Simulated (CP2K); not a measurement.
# NEXAFS of triflate from linear-response TDDFT

Where do the core excitations of triflate lie (C K edge), and which settings decide that?

Main program and level: CP2K 2026.2; linear-response TDDFT with core-valence separation, all-electron GAPW.

This is a report of a sequence of runs, with most program output left out.

## Step 1: The structure

Bond lengths: O1–S2 1.469 Å, S2–O3 1.469 Å, S2–O4 1.469 Å, S2–C5 1.870 Å, C5–F6 1.372 Å, C5–F7 1.372 Å, C5–F8 1.372 Å. Angles: O1–S2–O3 113.1°, O1–S2–O4 113.1°, O1–S2–C5 105.5°, O3–S2–O4 113.1°, O3–S2–C5 105.5°, O4–S2–C5 105.5°, S2–C5–F6 113.0°, S2–C5–F7 113.0°, S2–C5–F8 113.0°, F6–C5–F7 105.7°, F6–C5–F8 105.7°, F7–C5–F8 105.7°.

## Step 2: Geometry

The start structure is a rough guess, built from the bonding pattern.

Input file run.inp:

```
&GLOBAL
  PROJECT mol
  RUN_TYPE GEO_OPT
  PRINT_LEVEL LOW
  PREFERRED_DIAG_LIBRARY SCALAPACK
&END GLOBAL
&MOTION
  &GEO_OPT
    OPTIMIZER BFGS
    MAX_ITER 60
    MAX_FORCE 6.0E-4
    MAX_DR 6.0E-3
    RMS_DR 3.0E-3
  &END GEO_OPT
&END MOTION
&FORCE_EVAL
  &DFT
    BASIS_SET_FILE_NAME BASIS_MOLOPT_UZH
    POTENTIAL_FILE_NAME POTENTIAL_UZH
    CHARGE -1
    &MGRID
      CUTOFF 320
      REL_CUTOFF 40
    &END MGRID
    &POISSON
      PERIODIC NONE
      PSOLVER WAVELET
    &END POISSON
    &SCF
      EPS_SCF 1.0E-6
      MAX_SCF 60
    &END SCF
    &XC
      &XC_FUNCTIONAL PBE
      &END XC_FUNCTIONAL
    &END XC
  &END DFT
  &SUBSYS
    &CELL
      ABC 11 11 11
      PERIODIC NONE
    &END CELL
    &TOPOLOGY
      &CENTER_COORDINATES
      &END CENTER_COORDINATES
    &END TOPOLOGY
    &COORD
      O     1.567200   -0.321200    1.163500
      S     0.976100   -0.034500   -0.150700
      O     1.341000    1.290400   -0.670500
      O     1.185800   -1.114100   -1.125200
      C    -0.870700    0.030800    0.134400
      F    -1.240100    1.000000    1.032400
      F    -1.378800   -1.144900    0.625900
      F    -1.580500    0.293500   -1.009700
    &END COORD
    &KIND O
      BASIS_SET TZV2P-MOLOPT-PBE-GTH-q6
      POTENTIAL GTH-PBE-q6
    &END KIND
    &KIND S
      BASIS_SET TZV2P-MOLOPT-PBE-GTH-q6
      POTENTIAL GTH-PBE-q6
    &END KIND
    &KIND C
      BASIS_SET TZV2P-MOLOPT-PBE-GTH-q4
      POTENTIAL GTH-PBE-q4
    &END KIND
    &KIND F
      BASIS_SET TZV2P-MOLOPT-PBE-GTH-q7
      POTENTIAL GTH-PBE-q7
    &END KIND
  &END SUBSYS
&END FORCE_EVAL
```

Started as:

```
> OMP_NUM_THREADS=2 cp2k.psmp -i run.inp -o run.out
```

Elapsed: 3.3 min, on 2 threads of Arm Neoverse V1, shared host; peak memory 0.8 GiB; 5.5 min of CPU time.

The optimisation converged. Bond lengths (Å): O1–S2 1.467, S2–O3 1.468, S2–O4 1.467, S2–C5 1.889, C5–F6 1.371, C5–F7 1.383, C5–F8 1.371.

## Step 3: C K edge, PBEh(45%), aug-cc-pVDZ

One atom of each bonding pattern is excited: C5 (bonded to 3 F and S).

Input file run.inp:

```
&GLOBAL
  PROJECT mol
  RUN_TYPE ENERGY
  PRINT_LEVEL LOW
  PREFERRED_DIAG_LIBRARY SCALAPACK
&END GLOBAL
&FORCE_EVAL
  &DFT
    BASIS_SET_FILE_NAME EMSL_BASIS_SETS
    POTENTIAL_FILE_NAME POTENTIAL
    AUTO_BASIS RI_XAS MEDIUM
    CHARGE -1
    &MGRID
      CUTOFF 300
      REL_CUTOFF 50
      NGRIDS 5
    &END MGRID
    &QS
      METHOD GAPW
    &END QS
    &POISSON
      PERIODIC NONE
      PSOLVER WAVELET
    &END POISSON
    &SCF
      SCF_GUESS ATOMIC
      EPS_SCF 1.0E-07
      MAX_SCF 60
    &END SCF
    &XC
      &XC_FUNCTIONAL
        &HYB_GGA_XC_PBEH
          _BETA 0.45
        &END HYB_GGA_XC_PBEH
      &END XC_FUNCTIONAL
      &HF
        FRACTION 0.45
        &MEMORY
          MAX_MEMORY 3600
        &END MEMORY
      &END HF
    &END XC
    &XAS_TDP
      &DONOR_STATES
        DEFINE_EXCITED BY_INDEX
        ATOM_LIST 5
        STATE_TYPES 1s
        N_SEARCH 12
        LOCALIZE
      &END DONOR_STATES
      TAMM_DANCOFF T
      N_EXCITED 30
      GRID C 150 200
      &KERNEL
        RI_REGION 3
        &XC_FUNCTIONAL
          &HYB_GGA_XC_PBEH
            _BETA 0.45
          &END HYB_GGA_XC_PBEH
        &END XC_FUNCTIONAL
        &EXACT_EXCHANGE
          FRACTION 0.45
        &END EXACT_EXCHANGE
      &END KERNEL
    &END XAS_TDP
    &LOCALIZE
    &END LOCALIZE
  &END DFT
  &SUBSYS
    &CELL
      ABC 12 12 12
      PERIODIC NONE
    &END CELL
    &TOPOLOGY
      &CENTER_COORDINATES
      &END CENTER_COORDINATES
    &END TOPOLOGY
    &COORD
      O     1.556226   -0.260289    1.184859
      S     1.012104   -0.039175   -0.159935
      O     1.283174    1.287023   -0.727311
      O     1.109226   -1.168474   -1.090886
      C    -0.851889    0.024217    0.140648
      F    -1.188771    1.024255    1.016352
      F    -1.365459   -1.157669    0.642444
      F    -1.554611    0.290112   -1.006171
    &END COORD
    &KIND O
      BASIS_SET aug-cc-pVDZ
      POTENTIAL ALL
    &END KIND
    &KIND S
      BASIS_SET aug-cc-pVDZ
      POTENTIAL ALL
    &END KIND
    &KIND C
      BASIS_SET aug-cc-pVDZ
      POTENTIAL ALL
    &END KIND
    &KIND F
      BASIS_SET aug-cc-pVDZ
      POTENTIAL ALL
    &END KIND
  &END SUBSYS
&END FORCE_EVAL
```

It took 63 s on 2 threads; peak memory 1.9 GiB.

188 basis functions. The leading line of an atom is its first one with 35 % of the strongest within 2.5 eV of its lowest line over the strength cut. The first lines with a strength over 0.0015, states within 0.01 eV together:

| atom | energy (eV) | states | strength, one atom |
| --- | --- | --- | --- |
| C5 (bonded to 3 F and S) | 289.43 | 1 | 0.0850 |
|  | 289.56 | 1 | 0.0853 |
|  | 290.87 | 1 | 0.0696 |
|  | 291.09 | 1 | 0.0027 |
|  | 292.35 | 1 | 0.0042 |
|  | 292.47 | 1 | 0.0029 |
|  | 292.49 | 1 | 0.0032 |

On this uncorrected scale the thresholds (GW2X ionisation energy less its shift, from the run below) lie at C5 289.1 eV; lines above them are discretised continuum.

Broadened with Gaussians of full width 0.5 eV, alike atoms added (oscillator strength per eV; rows of zeros left out):

| E (eV) | sum |
| --- | --- |
| 288.75 | 0.001 |
| 289.00 | 0.027 |
| 289.25 | 0.169 |
| 289.50 | 0.304 |
| 289.75 | 0.157 |
| 290.00 | 0.023 |
| 290.25 | 0.003 |
| 290.50 | 0.029 |
| 290.75 | 0.113 |
| 291.00 | 0.112 |
| 291.25 | 0.030 |
| 291.50 | 0.002 |
| 292.00 | 0.003 |
| 292.25 | 0.016 |
| 292.50 | 0.032 |
| 292.75 | 0.026 |
| 293.00 | 0.007 |
| 293.25 | 0.002 |
| 293.50 | 0.003 |
| 293.75 | 0.002 |
| 294.75 | 0.001 |
| 295.00 | 0.005 |
| 295.25 | 0.004 |
| 295.50 | 0.001 |
| 295.75 | 0.001 |
| 296.00 | 0.002 |
| 296.25 | 0.016 |
| 296.50 | 0.047 |
| 296.75 | 0.041 |
| 297.00 | 0.020 |
| 297.25 | 0.009 |
| 297.50 | 0.002 |
| 298.25 | 0.002 |
| 298.50 | 0.006 |
| 298.75 | 0.005 |
| 299.00 | 0.002 |
| 299.25 | 0.001 |

## Step 4: GW2X correction, C K edge

Changed: GW2X switched on. The orbitals of the earlier run with this functional and basis are copied in, so most of the SCF is skipped.

Edit run.inp of step 3 so:

```diff
@@ -25,3 +25,3 @@
     &SCF
-      SCF_GUESS ATOMIC
+      SCF_GUESS RESTART
       EPS_SCF 1.0E-07
@@ -64,2 +64,4 @@
       &END KERNEL
+      &GW2X
+      &END GW2X
     &END XAS_TDP
```

It took 29 s on 2 threads; peak memory 1.9 GiB; 48 s of CPU time.

The closing ENERGY line (-958.330 Ha) differs from the SCF total energy (-960.935 Ha); it is printed after the GW2X step and isn't used here.

Against PBEh(45%) in aug-cc-pVDZ, the leading line moves by +6.30 eV, to 295.73 eV.

| atom | GW2X shift (eV) | core ionisation energy (eV) | leading line (eV) | term value (eV) |
| --- | --- | --- | --- | --- |
| C5 | 6.30 | 295.38 | 295.73 | -0.35 |

## Step 5: Another functional, C K edge

Changed: functional from PBEh(45%) to BHandHLYP.

Edit run.inp of step 3 so:

```diff
@@ -31,8 +31,7 @@
       &XC_FUNCTIONAL
-        &HYB_GGA_XC_PBEH
-          _BETA 0.45
-        &END HYB_GGA_XC_PBEH
+        &HYB_GGA_XC_BHANDHLYP
+        &END HYB_GGA_XC_BHANDHLYP
       &END XC_FUNCTIONAL
       &HF
-        FRACTION 0.45
+        FRACTION 0.5
         &MEMORY
@@ -56,8 +55,7 @@
         &XC_FUNCTIONAL
-          &HYB_GGA_XC_PBEH
-            _BETA 0.45
-          &END HYB_GGA_XC_PBEH
+          &HYB_GGA_XC_BHANDHLYP
+          &END HYB_GGA_XC_BHANDHLYP
         &END XC_FUNCTIONAL
         &EXACT_EXCHANGE
-          FRACTION 0.45
+          FRACTION 0.5
         &END EXACT_EXCHANGE
```

Run time: 62 s. Hardware: 2 threads; peak memory 1.9 GiB; 1.8 min of CPU time.

Against PBEh(45%) in aug-cc-pVDZ, the leading line moves by +1.97 eV, to 291.40 eV; the strength of C5's goes from 0.0850 to 0.0910.

## Step 6: Another basis, C K edge

Changed: basis from aug-cc-pVDZ to aug-pc-1.

Edit run.inp of step 3 so:

```diff
@@ -88,3 +88,3 @@
     &KIND O
-      BASIS_SET aug-cc-pVDZ
+      BASIS_SET aug-pc-1
       POTENTIAL ALL
@@ -92,3 +92,3 @@
     &KIND S
-      BASIS_SET aug-cc-pVDZ
+      BASIS_SET aug-pc-1
       POTENTIAL ALL
@@ -96,3 +96,3 @@
     &KIND C
-      BASIS_SET aug-cc-pVDZ
+      BASIS_SET aug-pc-1
       POTENTIAL ALL
@@ -100,3 +100,3 @@
     &KIND F
-      BASIS_SET aug-cc-pVDZ
+      BASIS_SET aug-pc-1
       POTENTIAL ALL
```

The job ended after 62 s (2 threads; peak memory 1.9 GiB; 1.8 min of CPU time).

Against PBEh(45%) in aug-cc-pVDZ, the leading line moves by -0.19 eV, to 289.24 eV.

| atom | energy (eV) | states | strength, one atom |
| --- | --- | --- | --- |
| C5 (bonded to 3 F and S) | 289.24 | 1 | 0.0881 |
|  | 289.37 | 1 | 0.0884 |
|  | 290.63 | 1 | 0.0603 |
|  | 290.80 | 1 | 0.0134 |

## Step 7: The C K edge level by level

| level | exact exchange (%) | C5 (eV) |
| --- | --- | --- |
| PBEh(45%) | 45 | 289.43 |
| BHandHLYP | 50 | 291.40 |
| PBEh(45%) + GW2X | 45 | 295.73 |

Leading lines.

## Step 8: Results

| Item | Value |
| --- | --- |
| C 1s ionisation energy, PBEh(45%) + GW2X | C5 295.38 eV |
| C K edge, leading lines, PBEh(45%) + GW2X | C5 295.73 eV |

In words: At the C K edge the leading line of C5 moves from 289.4 eV (PBEh(45%)) to 291.4 eV (BHandHLYP); with GW2X it lies at 295.7 eV (PBEh(45%)). Lines are vertical, at one geometry, with no vibrational structure. GW2X ionisation energies and lines can be off by 1 to 2 eV either way, and a good line position may hide errors that cancel. These values hold no scalar relativity, about 0.1 eV for C 1s. Rydberg lines, and the discretised continuum above threshold, depend on the basis and the box. The ion (charge -1) is isolated, with no counter-ion or solvent. In an isolated anion many lines lie above the ionisation threshold and are held only by the finite basis.

[Logs are printed without paths, hosts, clocks, repeated set-up lines and the standing remarks that a program may print on its own settings, such as how far it seeks lower states.]

[Hosts, paths, dates, database ids (printed as entryN), source tags and the programs' standing remarks are cut or masked in the printed files.]
